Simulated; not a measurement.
# Zn(0001) / 5.0 Å / 3 layers Cu(111) / 5.0 Å / Zn(0001) under bias, part 2 of 2

Aim: the current through Zn(0001) / 5.0 Å / 3 layers Cu(111) / 5.0 Å / Zn(0001) against voltage, with the density solved under bias.

unnamed code; plane-wave DFT, PBE, PAW files; density and current solved under bias between two reservoirs (Landauer), atoms on ideal sites; PAW set soft_1.

So far. Step 2 (With a voltage probe of 100 meV): The biased cycles converged, and the potential of a lead differs from one period to the next by at most 58 meV, more than the few hundredths of an eV wanted.

### Step 3. Coherent transport alone

The probe is taken away, which leaves coherent transport: elastic scattering and the film's resonances stay, the loss of phase and energy in the film goes, and states bound in the film are filled by rule, by the side they lie on.

The input, input.yaml:

```yaml
crystal:
  lattice:
    - [2.6648, 0.0, 0.0]
    - [-1.3324, 2.307784496, 0.0]
    - [0.0, 0.0, 72.3610905258]
  atoms:
    - { symbol: Zn, position: [0.3333333333, 0.6666666667, 0.0967370717] }
    - { symbol: Zn, position: [0.6666666667, 0.3333333333, 0.130917734] }
    - { symbol: Zn, position: [0.3333333333, 0.6666666667, 0.1650983963] }
    - { symbol: Zn, position: [0.6666666667, 0.3333333333, 0.1992790586] }
    - { symbol: Zn, position: [0.3333333333, 0.6666666667, 0.2334597209] }
    - { symbol: Zn, position: [0.6666666667, 0.3333333333, 0.2676403832] }
    - { symbol: Zn, position: [0.3333333333, 0.6666666667, 0.3018210456] }
    - { symbol: Zn, position: [0.6666666667, 0.3333333333, 0.3360017079] }
    - { symbol: Zn, position: [0.3333333333, 0.6666666667, 0.3701823702] }
    - { symbol: Zn, position: [0.6666666667, 0.3333333333, 0.4043630325] }
    - { symbol: Cu, position: [0.3333333333, 0.6666666667, 0.4734609408] }
    - { symbol: Cu, position: [0.6666666667, 0.3333333333, 0.5] }
    - { symbol: Cu, position: [0.0, 0.0, 0.5265390592] }
    - { symbol: Zn, position: [0.6666666667, 0.3333333333, 0.5956369675] }
    - { symbol: Zn, position: [0.3333333333, 0.6666666667, 0.6298176298] }
    - { symbol: Zn, position: [0.6666666667, 0.3333333333, 0.6639982921] }
    - { symbol: Zn, position: [0.3333333333, 0.6666666667, 0.6981789544] }
    - { symbol: Zn, position: [0.6666666667, 0.3333333333, 0.7323596168] }
    - { symbol: Zn, position: [0.3333333333, 0.6666666667, 0.7665402791] }
    - { symbol: Zn, position: [0.6666666667, 0.3333333333, 0.8007209414] }
    - { symbol: Zn, position: [0.3333333333, 0.6666666667, 0.8349016037] }
    - { symbol: Zn, position: [0.6666666667, 0.3333333333, 0.869082266] }
    - { symbol: Zn, position: [0.3333333333, 0.6666666667, 0.9032629283] }
kpoints:
  mp_grid: { grid: [8, 8, 1] }
hamiltonian:
  xc: pbe
  pseudopotentials: { kind: paw, paw: { folder: soft_1 } }
scf:
  occupations: { method: fermi_dirac, width: 0.1 }
  max_iter: 80
output:
  current_voltage:
    leads: [[4, 6], [17, 19]]
    bias: [0.5]
    kmesh: [16, 16]
    de: 0.036
    electrode_ends: [9, 13]
  write_potential: true
  write_density: true
  volumetric_format: npy
```

Run with:

```
dft run input.yaml --threads 4 --pin off --max-ram 15360MiB --backend cpu --events-out ev --progress --plain --runs-dir out
```

Numbers of over 12 decimals in the logs are rounded to 6 here.

Log:

```text
[...]
Crystal: 23 atoms, lattice volume = 445.005 Å³
Basis set: ecut = 420 eV, 8851 PW (Γ)
Bands: 179, of which v1, the nominal top of the filled ones, is band 149 counted from 1 (148 counted from 0)
Symmetry: 6 space group operations
[...]
k-points: 10 of 64 (time reversal used)
[...]
SCF iter   1: F=—  HF=-86258.661442 eV  |F-HF|=—  |Δ(HF+E_count)|=         —  Δρ=8.18e-2  dr2=2.08e1  ethr=3.10e-3  ⟨swp⟩=8.6  Hψ=9049  notcnv=0  defer=66
[...]
SCF iter  14: F=-86254.350920 eV  HF=-86254.350920 eV  |F-HF|=3.75e-8  |Δ(HF+E_count)|=   4.95e-8  Δρ=2.54e-6  dr2=4.19e-8  ethr=3.37e-11  ⟨swp⟩=13.1  Hψ=7020  notcnv=0
SCF 1 converged in 14 iterations: F = -86254.350920 eV  dr2 = 4.19e-8
[...]
bias +0 V, iteration  1: dr2 5.26e-2 eV, mean Fermi level 7.7459 eV
bias +0 V, iteration  2: dr2 1.08e-3 eV, mean Fermi level 7.7409 eV
bias +0 V, iteration  3: dr2 1.20e-3 eV, mean Fermi level 7.7430 eV
bias +0 V, iteration  4: dr2 6.59e-5 eV, mean Fermi level 7.7419 eV
bias +0 V, iteration  5: dr2 5.66e-6 eV, mean Fermi level 7.7421 eV
bias +0 V, iteration  6: dr2 7.40e-6 eV, mean Fermi level 7.7419 eV
bias +0 V, iteration  7: dr2 1.11e-7 eV, mean Fermi level 7.7420 eV
bias +0 V, iteration  8: dr2 2.13e-8 eV, mean Fermi level 7.7420 eV
bias +0.5 V, iteration  1: dr2 7.99e1 eV, mean Fermi level 7.7865 eV
bias +0.5 V, iteration  2: dr2 1.39e1 eV, mean Fermi level 7.7486 eV
bias +0.5 V, iteration  3: dr2 2.56e-1 eV, mean Fermi level 7.7471 eV
bias +0.5 V, iteration  4: dr2 1.71e-3 eV, mean Fermi level 7.7444 eV
bias +0.5 V, iteration  5: dr2 1.10e-4 eV, mean Fermi level 7.7449 eV
bias +0.5 V, iteration  6: dr2 5.50e-5 eV, mean Fermi level 7.7447 eV
bias +0.5 V, iteration  7: dr2 1.67e-5 eV, mean Fermi level 7.7447 eV
bias +0.5 V, iteration  8: dr2 5.63e-6 eV, mean Fermi level 7.7447 eV
bias +0.5 V, iteration  9: dr2 3.54e-6 eV, mean Fermi level 7.7448 eV
bias +0.5 V, iteration 10: dr2 1.23e-6 eV, mean Fermi level 7.7447 eV
bias +0.5 V, iteration 11: dr2 2.35e-7 eV, mean Fermi level 7.7447 eV
bias +0.5 V, iteration 12: dr2 1.35e-8 eV, mean Fermi level 7.7447 eV
transmission: 150 of 1500 steps passed
transmission: 300 of 1500 steps passed
[...]
transmission: 1500 of 1500 steps passed
[...]
SCF converged after 14 iterations
Free energy (F): -86254.350920 eV
[...]
Internal energy: -86254.102012 eV  (E = F + TS)
E sigma→0 (E₀):  -86254.226466 eV
Entropy (-TS):   -0.248908 eV (-10.822 meV/atom)
Fermi energy:    7.746933 eV
[...]
--- Band table (eV; the first three rows and the last of 10) ---
  k-point 0: bands = [... 145 lower, 5.8816, 5.8816, 6.0181, 6.0181, 6.2008, 6.2478, 6.4331, 6.4331, ... 26 higher]
  k-point 1: bands = [... 145 lower, 5.6671, 5.8370, 5.8829, 6.0626, 6.1501, 6.4453, 6.6979, 6.7245, ... 26 higher]
  k-point 2: bands = [... 145 lower, 5.9226, 6.1184, 6.3427, 6.4756, 7.0681, 7.0747, 8.0843, 8.1312, ... 26 higher]
  k-point 9: bands = [... 145 lower, 8.0266, 8.0266, 9.1564, 9.1564, 9.1803, 9.1803, 9.6795, 9.6795, ... 26 higher]
--- Current–voltage curve ---
[...]
electrodes : end at 29.26 and 43.10 Å
  density    : 211 bands, filled at a thermal energy of 1.000e-1 eV; current at 300 K
[...]
At 0 V the conductance is 2.2142e-6 S, 3.6005e13 S/m².
  At 0.5 V, more electrons lie in bound states, which couple to no lead and are filled by their side, than have moved since 0 V: before a thin film that holds them the field can be low. See output.current_voltage.electrode_ends.
```

It took 4 min on 4 threads of Arm Neoverse V2, shared host; peak memory 2.5 GiB.

This step gave:

* conductance at 0 V: 3.60e13 S/m²
* conductance at 0 V per cell: 0.02858 G₀
* current at 0.5 V: 8.39e-7 A
* voltage drop at 0.5 V: 0.4946 V
* I/V at the lowest positive bias, per cell: 0.02166 G₀

Cell area 6.150 Å². Current through one cell, I against bias:

```
bias (V)  current through one cell, I (μA)
   0.000                                 0
   0.500                             0.839
```

Curves for up to five of the biases; the window between the two Fermi levels is ±V/2. Transmission per spin, zone mean against energy, zero at the mean Fermi level; read off at these points:

```csv
energy (eV),0 V,0.5 V
-0.540,-,0.0238
-0.504,-,0.0130
-0.432,-,0.00661
-0.396,-,0.00623
-0.324,-,0.00926
-0.288,0.0114,0.0153
-0.216,0.0423,0.0499
-0.180,0.0454,0.0332
-0.144,0.0258,0.0192
-0.072,0.0152,0.0168
-0.036,0.0203,0.0261
0.000,0.0301,0.0577
0.036,0.0498,0.0169
0.072,0.0147,0.0114
0.108,0.0325,0.00956
0.144,0.00971,0.00941
0.180,0.0100,0.0108
0.216,0.0122,0.0146
0.288,0.0310,0.0382
0.324,-,0.0419
0.396,-,0.0523
0.432,-,0.0324
0.504,-,0.0207
0.540,-,0.0212
```

Open channels of the leads at 0 V, zone mean against energy, zero at the Fermi level:

```
energy (eV)  channels left  channels right
     -0.288          0.730           0.730
     -0.252          0.730           0.730
     -0.216          0.730           0.730
     -0.180          0.730           0.730
     -0.144          0.730           0.730
     -0.108          0.684           0.684
     -0.072          0.684           0.684
     -0.036          0.684           0.684
      0.000          0.660           0.660
      0.036          0.660           0.660
      0.072          0.660           0.660
      0.108          0.660           0.660
      0.144          0.637           0.637
      0.180          0.637           0.637
      0.216          0.637           0.637
      0.252          0.602           0.602
      0.288          0.566           0.566
```

The Hartree potential energy less that at 0 V, planar mean, 0.5 V by z:

```csv
z (Å),"Hartree potential energy less that at 0 V, planar mean, 0.5 V (eV)"
0.0,-0.00583
2.5,0.110
5.0,0.221
7.5,0.250
10.0,0.251
12.5,0.250
15.0,0.251
17.5,0.250
20.0,0.250
22.5,0.251
25.0,0.249
27.5,0.251
30.0,0.247
32.5,0.0636
35.0,-0.0314
37.5,-0.0335
40.0,-0.0383
42.5,-0.242
45.0,-0.246
47.5,-0.245
50.0,-0.245
52.5,-0.242
55.0,-0.243
57.5,-0.247
60.0,-0.248
62.5,-0.247
65.0,-0.243
67.5,-0.219
70.0,-0.115
```

The conductance at 0 V is 3.6e13 S/m², 21 % over the 3.0e13 S/m² of the last finished run.

### Step 4. Outcome

| Quantity | Value |
| --- | --- |
| conductance at 0 V, with the probe | 3.0e13 S/m² |
| current density at 0.5 V, with the probe | 1.44e13 A/m² |
| voltage drop at 0.5 V, with the probe | 0.494 V |

What this shows: With the voltage probe the junction passes 1.4e13 A/m² at 0.5 V and has a conductance of 3.0e13 S/m² at 0 V. With 0.024 G0 per surface cell the junction is in the tunnelling regime. 98.8 % of the bias falls between the cuts in the two leads at 0.5 V, the rest at the reservoirs. The leads' potential fails to repeat by up to 58 meV, more than the few hundredths of an eV wanted. On every other k-point the current with the probe differs by up to 41 % (at 0.5 V), so the mesh isn't converged. On every other k-point the current without the probe differs by up to 49 % (at 0.5 V), so the mesh isn't converged. With the voltage probe the current at 0.5 V is 1.06 times that of coherent transport alone, a difference no larger than the currents' own change on the half mesh. Cu(111) is stretched by 4.3 % in plane to fit Zn(0001), at its own atomic volume.

[Logs are printed without paths, hosts, clocks, repeated set-up lines and the standing remarks that a program may print on its own settings, such as how far it seeks lower states.]

[Hosts, paths, dates, database ids (printed as entryN), source tags and the programs' standing remarks are cut or masked in the printed files.]
